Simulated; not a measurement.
## NdScO3 (Pnma): phonons and vibrational spectra

Aim: the vibrations of NdScO3 (Pnma), their spectra, and whether the structure is stable.

Method: DFT PBEsol+U, scalar-relativistic, plane waves, PAW; PAW set soft_1.

This is a report of a sequence of runs, with most program output left out.

In doubt: a part-filled 4f shell, where there is one, can sit in one of many states (steps 2, 3, 4, 5, 7, 8, 9), so energies may not be the lowest and differences between runs may mislead; derivatives with an open 4f shell can jump between states (steps 2, 3, 4, 5, 7, 8, 9), which bears on forces and vibrations.

### Step 1. The structure

Symmetry: Pnma, No. 62, orthorhombic system. Conventional cell: a = 5.777 Å, b = 8.007 Å, c = 5.581 Å, α = 90.00°, β = 90.00°, γ = 90.00°. Nearest to Nd lie 8 O at 2.34 to 2.85 Å. Sc has 6 O at 2.08 to 2.13 Å nearest. Nearest to O lie 2 Sc at 2.10 Å and 2 Nd at 2.34 to 2.43 Å. Nearest to O lie 2 Sc at 2.08 to 2.13 Å and 3 Nd at 2.35 to 2.85 Å. Farther neighbours and most contacts between anions are not listed.

### Step 2. A magnetic order at the starting cell, magnetic order ferromagnetic

Phonons depend on the magnetic state, so simple orders are compared first, at the starting cell. This run starts ferromagnetic.

Contents of input.yaml:

```yaml
crystal:
  lattice:
    - [5.7765, 0.0, 0.0]
    - [0.0, 8.0072, 0.0]
    - [0.0, 0.0, 5.5809]
  atoms:
    - { symbol: Nd, position: [0.9474, 0.25, 0.0128], spin: 3.0 }
    - { symbol: Nd, position: [0.0526, 0.75, 0.9872], spin: 3.0 }
    - { symbol: Nd, position: [0.5526, 0.75, 0.5128], spin: 3.0 }
    - { symbol: Nd, position: [0.4474, 0.25, 0.4872], spin: 3.0 }
    - { symbol: Sc, position: [0.5, 0.0, 0.0] }
    - { symbol: Sc, position: [0.5, 0.5, 0.0] }
    - { symbol: Sc, position: [0.0, 0.0, 0.5] }
    - { symbol: Sc, position: [0.0, 0.5, 0.5] }
    - { symbol: O, position: [0.5427, 0.25, 0.8944] }
    - { symbol: O, position: [0.4573, 0.75, 0.1056] }
    - { symbol: O, position: [0.9573, 0.75, 0.3944] }
    - { symbol: O, position: [0.0427, 0.25, 0.6056] }
    - { symbol: O, position: [0.3039, 0.9427, 0.6983] }
    - { symbol: O, position: [0.6961, 0.4427, 0.3017] }
    - { symbol: O, position: [0.1961, 0.0573, 0.1983] }
    - { symbol: O, position: [0.8039, 0.5573, 0.8017] }
    - { symbol: O, position: [0.6961, 0.0573, 0.3017] }
    - { symbol: O, position: [0.3039, 0.5573, 0.6983] }
    - { symbol: O, position: [0.8039, 0.9427, 0.8017] }
    - { symbol: O, position: [0.1961, 0.4427, 0.1983] }
kpoints:
  mp_grid: { grid: [6, 4, 6] }
hamiltonian:
  xc: pbesol
  hubbard:
    sites: [{ species: Nd, l: f, u_eff: 5.0 }]
    projectors: ortho-atomic
  pseudopotentials: { kind: paw, paw: { folder: soft_1 }, xc_functional: pbe }
scf:
  occupations: { method: gaussian, width: 0.05 }
  max_iter: 100
output:
  forces: true
  stress: true
  eigenvalues: true
  populations: true
magnetization:
  spin_polarized: true
```

The run is started by

```console
dft run input.yaml --threads 16 --pin off --max-ram 61440MiB --backend cuda --events-out ev --progress --plain --runs-dir out --max-vram 78GiB
```

Run time: 38 s. Hardware: 1 × NVIDIA GB200 with 16 threads of Arm Neoverse V2, shared host; peak memory 2.4 GiB; 7.1 min of CPU time.

This step gave:

```yaml
magnetization: 12.00 μB
absolute_magnetization: 12.36 μB
pressure: -2.089 GPa
gap_on_the_k_mesh: 3.700 eV
volume_per_atom: 12.91 Å³
gap_by_spin: 3.700, 4.244 eV
direct_gap_on_mesh: 3.700 eV
```

At this level the gap is 3.70 eV on the k-mesh of the self-consistent run, which can miss the band edges. The cell carries a net spin moment of 12.00 μB and an absolute one of 12.36 μB.

### Step 3. A magnetic order at the starting cell, magnetic order antiferromagnetic within the cell

Phonons depend on the magnetic state, so simple orders are compared first, at the starting cell. This run starts antiferromagnetic within the cell.

Edit input.yaml of step 2 so:

```diff
@@ -8,4 +8,4 @@
     - { symbol: Nd, position: [0.0526, 0.75, 0.9872], spin: 3.0 }
-    - { symbol: Nd, position: [0.5526, 0.75, 0.5128], spin: 3.0 }
-    - { symbol: Nd, position: [0.4474, 0.25, 0.4872], spin: 3.0 }
+    - { symbol: Nd, position: [0.5526, 0.75, 0.5128], spin: -3.0 }
+    - { symbol: Nd, position: [0.4474, 0.25, 0.4872], spin: -3.0 }
     - { symbol: Sc, position: [0.5, 0.0, 0.0] }
```

The job ended after 40 s (1 × NVIDIA GB200 with 16 threads; peak memory 2.7 GiB).

The cell carries a net spin moment of 0.00 μB and an absolute one of 12.30 μB, so the moments cancel.

### Step 4. A magnetic order at the starting cell, magnetic order antiferromagnetic within the cell

Edit input.yaml of step 3 so:

```diff
@@ -7,4 +7,4 @@
     - { symbol: Nd, position: [0.9474, 0.25, 0.0128], spin: 3.0 }
-    - { symbol: Nd, position: [0.0526, 0.75, 0.9872], spin: 3.0 }
-    - { symbol: Nd, position: [0.5526, 0.75, 0.5128], spin: -3.0 }
+    - { symbol: Nd, position: [0.0526, 0.75, 0.9872], spin: -3.0 }
+    - { symbol: Nd, position: [0.5526, 0.75, 0.5128], spin: 3.0 }
     - { symbol: Nd, position: [0.4474, 0.25, 0.4872], spin: -3.0 }
```

Run time: 42 s. Hardware: 1 × NVIDIA GB200 with 16 threads; peak memory 2.3 GiB; 7.7 min of CPU time.

The cell carries a net spin moment of 0.00 μB and an absolute one of 12.28 μB, so the moments cancel.

### Step 5. A magnetic order at the starting cell, magnetic order antiferromagnetic within the cell

Edit input.yaml of step 4 so:

```diff
@@ -8,4 +8,4 @@
     - { symbol: Nd, position: [0.0526, 0.75, 0.9872], spin: -3.0 }
-    - { symbol: Nd, position: [0.5526, 0.75, 0.5128], spin: 3.0 }
-    - { symbol: Nd, position: [0.4474, 0.25, 0.4872], spin: -3.0 }
+    - { symbol: Nd, position: [0.5526, 0.75, 0.5128], spin: -3.0 }
+    - { symbol: Nd, position: [0.4474, 0.25, 0.4872], spin: 3.0 }
     - { symbol: Sc, position: [0.5, 0.0, 0.0] }
```

Wall time 41 s (1 × NVIDIA GB200 with 16 threads); peak memory 2.4 GiB.

The cell carries a net spin moment of 0.00 μB and an absolute one of 12.33 μB, so the moments cancel.

### Step 6. The orders compared

An antiferromagnetic start is carried into the relaxation if it ends more than 3 meV per atom below the ferromagnetic start.

Numbers from this step:

```yaml
start_carried_on: ferromagnetic
```

Orders, by row:

```csv
starting order,atoms,energy from the first start (meV/atom),largest moment (μB),gap on mesh (eV),net moment of the cell (μB),order kept
ferromagnetic,20,0,2.88,3.7,12,yes
antiferromagnetic within the cell,20,-0.1,2.88,3.72,0,yes
antiferromagnetic within the cell,20,-0.1,2.88,3.79,0,yes
antiferromagnetic within the cell,20,0,2.88,3.8,0,yes
```

The start carried on is the ferromagnetic one.

### Step 7. Bringing the structure to rest

Harmonic phonons are second derivatives at a point where the forces vanish, and they are wanted at zero stress, so atoms and cell are relaxed first.

Edit input.yaml of step 5 so:

```diff
@@ -6,6 +6,6 @@
   atoms:
-    - { symbol: Nd, position: [0.9474, 0.25, 0.0128], spin: 3.0 }
-    - { symbol: Nd, position: [0.0526, 0.75, 0.9872], spin: -3.0 }
-    - { symbol: Nd, position: [0.5526, 0.75, 0.5128], spin: -3.0 }
-    - { symbol: Nd, position: [0.4474, 0.25, 0.4872], spin: 3.0 }
+    - { symbol: Nd, position: [0.9474, 0.25, 0.0128], spin: 3.17 }
+    - { symbol: Nd, position: [0.0526, 0.75, 0.9872], spin: 3.17 }
+    - { symbol: Nd, position: [0.5526, 0.75, 0.5128], spin: 3.17 }
+    - { symbol: Nd, position: [0.4474, 0.25, 0.4872], spin: 3.17 }
     - { symbol: Sc, position: [0.5, 0.0, 0.0] }
@@ -27,3 +27,3 @@
 kpoints:
-  mp_grid: { grid: [6, 4, 6] }
+  mp_grid: { grid: [4, 4, 4] }
 hamiltonian:
@@ -35,4 +35,3 @@
 scf:
-  occupations: { method: gaussian, width: 0.05 }
-  max_iter: 100
+  occupations: { method: gaussian, width: 0.02 }
 output:
@@ -44 +43,6 @@
   spin_polarized: true
+relax:
+  adjacent_minimum: "off"
+  f_tol: 0.005
+  max_steps: 80
+  cell: { stress_tol: 0.05 }
```

It took 37 s on 1 × NVIDIA GB200 with 16 threads; peak memory 2 GiB; 4.8 min of CPU time.

The steps of the relaxation:

```csv
step,energy less that of the first step (eV),largest force component (eV/Å),pressure (GPa),volume (Å³)
1,0.0000,0.1523,-2.09,258.14
2,-0.0229,0.1932,1.17,253.25
3,-0.0447,0.0665,0.04,254.90
4,-0.0458,0.0442,-0.04,254.97
5,-0.0469,0.0119,-0.03,254.98
6,-0.0472,0.0006,0.01,254.91
7,-0.0412,0.0007,-0.04,254.91
8,-0.0413,0.0001,0.00,254.84
9,-0.0411,0.0001,0.00,254.84
```

The log counts 2 steps on a newly chosen plane-wave basis, not all of them marked here; energy and pressure can jump at such steps.

Forces are held to the 8 operations that the run works with; a distortion that breaks them can't arise in this run.

```csv
"conventional cell, symmetrised",before,after,change
a (Å),5.777,5.767,-0.2 %
b (Å),8.007,7.964,-0.5 %
c (Å),5.581,5.548,-0.6 %
volume (Å³/atom),12.91,12.74,-1.3 %
```

The atoms that moved most (Å, as changes of fractional coordinates times the final cell):

```csv
atom,dx,dy,dz,length
O9,-0.008,0.000,-0.021,0.022
O10,0.008,0.000,0.021,0.022
O12,-0.008,0.000,0.021,0.022
O11,0.008,0.000,-0.021,0.022
Nd2,0.019,0.000,-0.009,0.021
Nd4,-0.019,0.000,-0.009,0.021
Nd1,-0.019,0.000,0.009,0.021
Nd3,0.019,0.000,0.009,0.021
```

The relaxed structure:

```cif
data_structure
_symmetry_space_group_name_H-M 'P 1'
_symmetry_Int_Tables_number 1
_cell_length_a 5.7669
_cell_length_b 7.9645
_cell_length_c 5.5484
_cell_angle_alpha 90.000
_cell_angle_beta 90.000
_cell_angle_gamma 90.000
_cell_volume 254.84
loop_
_atom_site_label
_atom_site_type_symbol
_atom_site_fract_x
_atom_site_fract_y
_atom_site_fract_z
_atom_site_occupancy
Nd1 Nd 0.94411 0.25000 0.01449 1
Nd2 Nd 0.05589 0.75000 0.98551 1
Nd3 Nd 0.55589 0.75000 0.51449 1
Nd4 Nd 0.44411 0.25000 0.48551 1
Sc5 Sc 0.50000 0.00000 0.00000 1
Sc6 Sc 0.50000 0.50000 0.00000 1
Sc7 Sc 0.00000 0.00000 0.50000 1
Sc8 Sc 0.00000 0.50000 0.50000 1
O9 O 0.54130 0.25000 0.89067 1
O10 O 0.45870 0.75000 0.10933 1
O11 O 0.95870 0.75000 0.39067 1
O12 O 0.04130 0.25000 0.60933 1
O13 O 0.30134 0.94234 0.69791 1
O14 O 0.69866 0.44234 0.30209 1
O15 O 0.19866 0.05766 0.19791 1
O16 O 0.80134 0.55766 0.80209 1
O17 O 0.69866 0.05766 0.30209 1
O18 O 0.30134 0.55766 0.69791 1
O19 O 0.80134 0.94234 0.80209 1
O20 O 0.19866 0.44234 0.19791 1
```

This step gave:

| Property | Result |
| --- | --- |
| magnetization | 12 μB |
| absolute magnetization | 12.36 μB |
| pressure | -4.88e-4 GPa |
| gap on the k-mesh | 3.748 eV |
| volume per atom | 12.74 Å³ |
| gap by spin | 3.748, 4.233 eV |
| direct gap on mesh | 3.748 eV |

In this step the volume went from 12.91 to 12.74 Å³/atom.

### Step 8. Tight relaxation

Phonons need a cell at rest on their own settings, so the relaxation is repeated with tight tolerances on forces and stress on the k mesh and occupations of the first response run.

input.yaml, the sections that differ from step 7:

```yaml
crystal:
  lattice:
    - [5.7668618316, 0.0, 0.0]
    - [0.0, 7.9644806181, 0.0]
    - [0.0, 0.0, 5.5484473972]
  atoms:
    - { symbol: Nd, position: [0.9441063594, 0.25, 0.0144884554], spin: 3.16 }
    - { symbol: Nd, position: [0.0558936406, 0.75, 0.9855115446], spin: 3.16 }
    - { symbol: Nd, position: [0.5558936406, 0.75, 0.5144884554], spin: 3.16 }
    - { symbol: Nd, position: [0.4441063594, 0.25, 0.4855115446], spin: 3.16 }
    - { symbol: Sc, position: [0.5, 0.0, 0.0] }
    - { symbol: Sc, position: [0.5, 0.5, 0.0] }
    - { symbol: Sc, position: [0.0, 0.0, 0.5] }
    - { symbol: Sc, position: [0.0, 0.5, 0.5] }
    - { symbol: O, position: [0.541300185, 0.25, 0.8906727364] }
    - { symbol: O, position: [0.458699815, 0.75, 0.1093272636] }
    - { symbol: O, position: [0.958699815, 0.75, 0.3906727364] }
    - { symbol: O, position: [0.041300185, 0.25, 0.6093272636] }
    - { symbol: O, position: [0.3013428802, 0.9423369761, 0.6979111793] }
    - { symbol: O, position: [0.6986571198, 0.4423369761, 0.3020888207] }
    - { symbol: O, position: [0.1986571198, 0.0576630239, 0.1979111793] }
    - { symbol: O, position: [0.8013428802, 0.5576630239, 0.8020888207] }
    - { symbol: O, position: [0.6986571198, 0.0576630239, 0.3020888207] }
    - { symbol: O, position: [0.3013428802, 0.5576630239, 0.6979111793] }
    - { symbol: O, position: [0.8013428802, 0.9423369761, 0.8020888207] }
    - { symbol: O, position: [0.1986571198, 0.4423369761, 0.1979111793] }
relax:
  adjacent_minimum: "off"
  f_tol: 0.001
  max_steps: 60
  cell: { stress_tol: 0.01 }
# kpoints, hamiltonian, scf, output, magnetization: as in step 7
```

The job ended after 19 s (1 × NVIDIA GB200 with 16 threads; peak memory 1.9 GiB; 2.5 min of CPU time).

Little changed from the start: no atom moved by 0.005 Å and no cell edge by 0.1 %.

Numbers from this step:

```yaml
pressure: -4.74e-4 GPa
```

The largest force component left is 0.12 meV/Å and the pressure is 0.000 GPa, within the tolerances set. The cell now holds 12.74 Å³/atom.

### Step 9. Zone-centre response

The zone centre is the only wavevector solved here; it holds the modes that light can see, as far as symmetry allows. The response to a homogeneous field gives the Born charges and the dielectric tensor.

Edit input.yaml of step 8 so:

```diff
@@ -36,5 +36,4 @@
   occupations: { method: gaussian, width: 0.02 }
+  convergence: { dr2_threshold: 1.0e-10 }
 output:
-  forces: true
-  stress: true
   eigenvalues: true
@@ -43,6 +42,5 @@
   spin_polarized: true
-relax:
-  adjacent_minimum: "off"
-  f_tol: 0.001
-  max_steps: 60
-  cell: { stress_tol: 0.01 }
+phonons:
+  method: dfpt
+  dielectric: true
+  rigid_motions: translations
```

It took 2.1 min on 1 × NVIDIA GB200 with 16 threads; peak memory 13 GiB.

This step gave:

```yaml
sum_rule_residual_before_enforcement: 5.61e-5 eV/Å²
miss_of_the_charge_sum_rule: 0.002853 e
estimated_error_of_the_dielectric_tensor: 0.02203
estimated_error_of_the_born_charges: 0.1378 e
point_group: mmm
highest_optical_mode_at_the_zone_centre_no_lo_to_term: 656.4 cm⁻¹
lowest_optical_zone_centre_mode: 84.24 cm⁻¹
mean_high_frequency_dielectric_constant: 5.082
largest_born_charge_third_of_the_trace: 4.129 e
mean_static_dielectric_constant: 30.73
top_of_the_zone_centre_spectrum_with_the_field: 656.4 cm⁻¹
```

(Continued in part 2 of 2.)

[Logs are printed without paths, hosts, clocks, repeated set-up lines and the standing remarks that a program may print on its own settings, such as how far it seeks lower states.]

[Hosts, paths, dates, database ids (printed as entryN), source tags and the programs' standing remarks are cut or masked in the printed files.]
